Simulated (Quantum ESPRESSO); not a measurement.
**How a distortion at fixed volume moves the moments of EuO**

Wanted: the trend of the moments of EuO with a distortion at fixed volume.

Main program and level: Quantum ESPRESSO 7.5; PBE with U = 6 eV on Eu f (atomic projectors); plane waves with SSSP 1.3 efficiency PBE potentials, no spin-orbit coupling.

**1. Starting point**

The structure is cubic, space group Fm-3m (No. 225). The conventional cell has a = 5.144 Å, b = 5.144 Å, c = 5.144 Å, α = 90.00°, β = 90.00°, γ = 90.00°. Nearest to Eu lie 6 O at 2.57 Å. O has 6 Eu at 2.57 Å nearest. Farther neighbours and most contacts between anions are not listed.

Structure file:

```cif
data_structure
_symmetry_space_group_name_H-M 'Fm-3m'
_symmetry_Int_Tables_number 225
_cell_length_a 5.1440
_cell_length_b 5.1440
_cell_length_c 5.1440
_cell_angle_alpha 90.000
_cell_angle_beta 90.000
_cell_angle_gamma 90.000
_cell_volume 136.11
loop_
_atom_site_label
_atom_site_type_symbol
_atom_site_symmetry_multiplicity
_atom_site_Wyckoff_symbol
_atom_site_fract_x
_atom_site_fract_y
_atom_site_fract_z
_atom_site_occupancy
Eu1 Eu 4 a 0.00000 0.00000 0.00000 1
O1 O 4 b 0.50000 0.00000 0.00000 1
```

The lattice constants were typed from memory of published values and not checked against a source.

**2. Factor along z 0.92, ferro +**

Lengths along Cartesian z scale by the factor and those normal to it by its inverse root. Atoms keep their fractional places. Seeded atoms are those given a starting moment.

File pw.in:

```
&CONTROL
  calculation = 'scf'
  prefix = 'pwscf'
  outdir = './tmp'
  pseudo_dir = './pseudo'
  disk_io = 'nowf'
  tprnfor = .true.
  tstress = .true.
/
&SYSTEM
  ibrav = 0
  celldm(1) = 8
  nat = 2
  ntyp = 2
  ecutwfc = 55
  ecutrho = 440
  nbnd = 22
  occupations = 'smearing'
  smearing = 'fd'
  degauss = 0.00367493
  nspin = 2
  starting_magnetization(1) = 0.4118
  starting_magnetization(2) = 0
/
&ELECTRONS
  conv_thr = 4d-09
  electron_maxstep = 150
  mixing_beta = 0.3
/
ATOMIC_SPECIES
Eu    151.9640 Eu.paw.z_17.atompaw.wentzcovitch.v1.2.upf
O      15.9990 O.pbe-n-kjpaw_psl.0.1.UPF
CELL_PARAMETERS alat
   0.0000000000000    0.6334114804836    0.5589431931418
   0.6334114804836    0.0000000000000    0.5589431931418
   0.6334114804836    0.6334114804836    0.0000000000000
ATOMIC_POSITIONS crystal
Eu      0.0000000000    0.0000000000    0.0000000000
O       0.5000000000    0.5000000000    0.5000000000
K_POINTS automatic
8 8 8 0 0 0
HUBBARD {atomic}
U Eu-4f 6.0000
```

Command:

```
OMP_NUM_THREADS=1 mpirun -n 4 pw.x -nk 4 -in pw.in > pw.out
```

What it wrote:

```text
Program PWSCF v.7.5 starts

     file Eu.paw.z_17.atompaw.wentzcovitch.v1.2.upf: wavefunction(s)  6S 0P 5D 0D 4F 0F renormalized
     file O.pbe-n-kjpaw_psl.0.1.UPF: wavefunction(s)  2P renormalized
     Message from routine setup:
     using ibrav=0 with symmetry is DISCOURAGED, use correct ibrav instead

     K-points division:     npool     =       4
     Subspace diagonalization in iterative solution of the eigenvalue problem:

     bravais-lattice index     =            0
     lattice parameter (alat)  =       8.0000  a.u.
     unit-cell volume          =     229.6357 (a.u.)^3
     number of atoms/cell      =            2
     number of atomic types    =            2
     number of electrons       =        23.00
     number of Kohn-Sham states=           22
     kinetic-energy cutoff     =      55.0000  Ry
     charge density cutoff     =     440.0000  Ry
     scf convergence threshold =      4.0E-09
     mixing beta               =       0.3000
     number of iterations used =            8  plain     mixing
     Exchange-correlation= SLA  PW   PBX  PBC
                           (   1   4   3   4   0   0   0)
     Hubbard projectors: atomic
     Hubbard parameters of DFT+U (Dudarev formulation) in eV:
     U(Eu-4f) =  6.0000

     Internal variables: lda_plus_u =T, lda_plus_u_kind = 0

     Internal variables: orbital_resolved =F, hub_pot_fix =F, apply_U = F

     celldm(1)=   8.000000  celldm(2)=   0.000000  celldm(3)=   0.000000
     celldm(4)=   0.000000  celldm(5)=   0.000000  celldm(6)=   0.000000

     crystal axes: (cart. coord. in units of alat)
               a(1) = (   0.000000   0.633411   0.558943 )
               a(2) = (   0.633411   0.000000   0.558943 )
               a(3) = (   0.633411   0.633411   0.000000 )

     reciprocal axes: (cart. coord. in units 2 pi/alat)
               b(1) = ( -0.789376  0.789376  0.894545 )
               b(2) = (  0.789376 -0.789376  0.894545 )
               b(3) = (  0.789376  0.789376 -0.894545 )

     PseudoPot. # 1 for Eu read from file:
     Eu.paw.z_17.atompaw.wentzcovitch.v1.2.upf
     Pseudo is Projector augmented-wave + core cor, Zval = 17.0

     PseudoPot. # 2 for O  read from file:
     O.pbe-n-kjpaw_psl.0.1.UPF
     Pseudo is Projector augmented-wave + core cor, Zval =  6.0

     atomic species   valence    mass     pseudopotential
     Eu               17.00   151.96400     Eu( 1.00)
     O                 6.00    15.99900     O ( 1.00)

     Starting magnetic structure
     atomic species   magnetization
     Eu              0.412
     O               0.000

     16 Sym. Ops., with inversion, found

   Cartesian axes

     site n.     atom                  positions (alat units)
         1        Eu     tau(   1) = (   0.0000000   0.0000000   0.0000000  )
         2        O      tau(   2) = (   0.6334115   0.6334115   0.5589432  )

     number of k points=    59  Fermi-Dirac smearing, width (Ry)=  0.0037
                       cart. coord. in units 2pi/alat
        k(    1) = (   0.0000000   0.0000000   0.0000000), wk =   0.0019531
        k(    2) = (   0.0986720   0.0986720  -0.1118182), wk =   0.0156250
        k(    3) = (   0.1973441   0.1973441  -0.2236363), wk =   0.0156250
        k(    4) = (   0.2960161   0.2960161  -0.3354545), wk =   0.0156250
        k(    5) = (  -0.3946881  -0.3946881   0.4472726), wk =   0.0078125
        [... 54 further k-points ...]

     Dense  grid:    35881 G-vectors     FFT dimensions: (  45,  45,  48)

     Smooth grid:    12601 G-vectors     FFT dimensions: (  32,  32,  36)

     Generating pointlists ...
     new r_m :   0.2306 (alat units)  1.8445 (a.u.) for type    1
     new r_m :   0.2306 (alat units)  1.8445 (a.u.) for type    2

     Initial potential from superposition of free atoms

     starting charge      22.9953, renormalised to      23.0000

     STARTING HUBBARD OCCUPATIONS:

     =================== HUBBARD OCCUPATIONS ===================
     ------------------------ ATOM    1 ------------------------
     Tr[ns(  1)] (up, down, total) =   6.00000  0.00000  6.00000
     Atomic magnetic moment for atom   1 =   6.00000
     [... lines left out ...]
     Number of occupied Hubbard levels =    6.0000

     Atomic wfc used for Hubbard projectors are NOT orthogonalized

     Starting wfcs are   36 randomized atomic wfcs
     Checking if some PAW data can be deallocated...

     Self-consistent Calculation

     iteration #  1     ecut=    55.00 Ry     beta= 0.30
     Davidson diagonalization with overlap
     ethr =  1.00E-02,  avg # of iterations =  6.3

     =================== HUBBARD OCCUPATIONS ===================
     ------------------------ ATOM    1 ------------------------
     Tr[ns(  1)] (up, down, total) =   6.99329  0.02356  7.01685
     Atomic magnetic moment for atom   1 =   6.96972
     [... lines left out ...]
     Number of occupied Hubbard levels =    7.0168

     total energy              =    -684.21359171 Ry
     estimated scf accuracy    <       0.82294026 Ry

     total magnetization       =     7.00 Bohr mag/cell
     absolute magnetization    =     7.21 Bohr mag/cell

     iteration #  2     ecut=    55.00 Ry     beta= 0.30
     Davidson diagonalization with overlap
     ethr =  3.58E-03,  avg # of iterations =  1.9

     total energy              =    -684.35775013 Ry
     estimated scf accuracy    <       0.12909953 Ry

     total magnetization       =     7.00 Bohr mag/cell
     absolute magnetization    =     7.30 Bohr mag/cell

     [... further iterations left out ...]

     iteration # 11     ecut=    55.00 Ry     beta= 0.30
     Davidson diagonalization with overlap
     ethr =  1.09E-09,  avg # of iterations =  2.2

     total energy              =    -684.41226280 Ry
     estimated scf accuracy    <       0.00000005 Ry

     total magnetization       =     7.00 Bohr mag/cell
     absolute magnetization    =     7.21 Bohr mag/cell

     iteration # 12     ecut=    55.00 Ry     beta= 0.30
     Davidson diagonalization with overlap
     ethr =  2.31E-10,  avg # of iterations =  2.0

     Magnetic moment per site  (integrated on atomic sphere of radius R)
     atom   1 (R=0.231)  charge= 13.2533  magn=  6.6259
     atom   2 (R=0.231)  charge=  6.1714  magn= -0.1008

     End of self-consistent calculation

     =================== HUBBARD OCCUPATIONS ===================
     ------------------------ ATOM    1 ------------------------
     Tr[ns(  1)] (up, down, total) =   6.89198  0.02511  6.91710
     Atomic magnetic moment for atom   1 =   6.86687
     [... lines left out ...]
     Number of occupied Hubbard levels =    6.9171

     Number of k-points >= 100: set verbosity='high' to print the bands.

     the Fermi energy is    13.4692 ev

!    total energy              =    -684.41226282 Ry
     total all-electron energy =      -793.259155 Ry
     estimated scf accuracy    <          4.3E-10 Ry
     smearing contrib. (-TS)   =      -0.00010886 Ry
     internal energy E=F+TS    =    -684.41215396 Ry

     The total energy is F=E-TS. E is the sum of the following terms:
     one-electron contribution =     -68.31761201 Ry
     hartree contribution      =      54.69516404 Ry
     xc contribution           =     -29.00429352 Ry
     ewald contribution        =    -175.52397465 Ry
     Hubbard energy            =       0.02886389 Ry
     one-center paw contrib.   =    -466.29030170 Ry

     total magnetization       =     7.00 Bohr mag/cell
     absolute magnetization    =     7.21 Bohr mag/cell

     convergence has been achieved in  12 iterations

     Forces acting on atoms (cartesian axes, Ry/au):

     atom    1 type  1   force =     0.00000000    0.00000000    0.00000000
     atom    2 type  2   force =     0.00000000    0.00000000   -0.00000000

     Total force =     0.000000     Total SCF correction =     0.000000

     Computing stress (Cartesian axis) and pressure

          total   stress  (Ry/bohr**3)                   (kbar)     P=       51.91
  -0.00018804   0.00000000   0.00000000          -27.66        0.00        0.00
   0.00000000  -0.00018804   0.00000000            0.00      -27.66        0.00
   0.00000000  -0.00000000   0.00143470            0.00       -0.00      211.05

=------------------------------------------------------------------------------=
   JOB DONE.
=------------------------------------------------------------------------------=
```

Run time: 39 s. Hardware: 4 MPI ranks of Arm Neoverse V1, shared host; peak memory 0.7 GiB; 2.6 min of CPU time.

Spin moment in the atom's sphere by atom:

```tsv
atom	spin moment in the atom's sphere (μB)
Eu1	6.63
O2	-0.10
```

Numbers from this step:

- smearing term TS: 0.001481 eV
- pressure: 5.191 GPa
- magnetization: 7 μB
- absolute magnetization: 7.215 μB
- final state: ferromagnetic

**3. Factor along z 0.92, antiferro q=(0,0,1/2) +-**

The wavevector q is in fractions of the reciprocal vectors of the crystal's primitive cell, as the cells of these inputs are built from it; moments change sign between cells as cos(2π q·R).

File pw.in:

```
&CONTROL
  calculation = 'scf'
  prefix = 'pwscf'
  outdir = './tmp'
  pseudo_dir = './pseudo'
  disk_io = 'nowf'
  tprnfor = .true.
  tstress = .true.
/
&SYSTEM
  ibrav = 0
  celldm(1) = 8
  nat = 4
  ntyp = 3
  ecutwfc = 55
  ecutrho = 440
  nbnd = 32
  occupations = 'smearing'
  smearing = 'fd'
  degauss = 0.00367493
  nspin = 2
  starting_magnetization(1) = 0.4118
  starting_magnetization(2) = -0.4118
  starting_magnetization(3) = 0
/
&ELECTRONS
  conv_thr = 8d-09
  electron_maxstep = 150
  mixing_beta = 0.3
/
ATOMIC_SPECIES
Eu1   151.9640 Eu.paw.z_17.atompaw.wentzcovitch.v1.2.upf
Eu2   151.9640 Eu.paw.z_17.atompaw.wentzcovitch.v1.2.upf
O      15.9990 O.pbe-n-kjpaw_psl.0.1.UPF
CELL_PARAMETERS alat
   0.0000000000000    0.6334114804836    0.5589431931418
   0.6334114804836    0.0000000000000    0.5589431931418
   1.2668229609696    1.2668229609696    0.0000000000000
ATOMIC_POSITIONS crystal
Eu1     0.0000000000    0.0000000000    0.0000000000
Eu2     0.0000000000    0.0000000000    0.5000000000
O       0.5000000000    0.5000000000    0.2500000000
O       0.5000000000    0.5000000000    0.7500000000
K_POINTS automatic
8 8 4 0 0 0
HUBBARD {atomic}
U Eu1-4f 6.0000
U Eu2-4f 6.0000
```

What it wrote:

```text
     [... lines left out ...]
Program PWSCF v.7.5 starts
     [... lines left out ...]
     number of atoms/cell      =            4
     [... lines left out ...]
     number of electrons       =        46.00
     number of Kohn-Sham states=           32
     kinetic-energy cutoff     =      55.0000  Ry
     charge density cutoff     =     440.0000  Ry
     scf convergence threshold =      8.0E-09
     [... lines left out ...]
      4 Sym. Ops., with inversion, found
     [... lines left out ...]
     number of k points=    78  Fermi-Dirac smearing, width (Ry)=  0.0037
     [... lines left out ...]
     iteration # 13     ecut=    55.00 Ry     beta= 0.30
     [... lines left out ...]
     Magnetic moment per site  (integrated on atomic sphere of radius R)
     atom   1 (R=0.231)  charge= 13.2594  magn=  6.6196
     atom   2 (R=0.231)  charge= 13.2594  magn= -6.6196
     atom   3 (R=0.231)  charge=  6.1744  magn=  0.0000
     atom   4 (R=0.231)  charge=  6.1744  magn=  0.0000
     [... lines left out ...]
     Tr[ns(  1)] (up, down, total) =   6.90686  0.02549  6.93234
     [... lines left out ...]
     Tr[ns(  2)] (up, down, total) =   0.02549  6.90686  6.93235
     [... lines left out ...]
     the Fermi energy is    13.3054 ev
!    total energy              =   -1368.81934618 Ry
     [... lines left out ...]
     estimated scf accuracy    <          1.2E-09 Ry
     smearing contrib. (-TS)   =      -0.00012642 Ry
     [... lines left out ...]
     total magnetization       =    -0.00 Bohr mag/cell
     absolute magnetization    =    14.02 Bohr mag/cell
     convergence has been achieved in  13 iterations
     [... lines left out ...]
     Total force =     0.000002     Total SCF correction =     0.000043
     [... lines left out ...]
          total   stress  (Ry/bohr**3)                   (kbar)     P=       59.45
     [... lines left out ...]
```

Run time: 2.9 min. Hardware: 4 MPI ranks; peak memory 1.4 GiB; 12 min of CPU time.

Spin moment in the atom's sphere by atom:

```tsv
atom	spin moment in the atom's sphere (μB)
Eu1	6.62
Eu2	-6.62
O3	0.00
O4	0.00
```

Read from the output:

```yaml
smearing_term_ts: 0.001720 eV
pressure: 5.946 GPa
magnetization: 0 μB
absolute_magnetization: 14.02 μB
final_state: antiferromagnetic
```

(Part 1 of 2 ends here.)

[Logs and program files are shortened in this print: banners, set-up blocks, solver, clock and traceback lines can be left out without a mark of their own.]

[Logs are printed without paths, hosts, clocks, repeated set-up lines and the standing remarks that a program may print on its own settings, such as how far it seeks lower states.]

[Hosts, paths, dates, database ids (printed as entryN), source tags and the programs' standing remarks are cut or masked in the printed files.]

[Where a cell is said to come from a database of computed structures, the database is the Materials Project.]
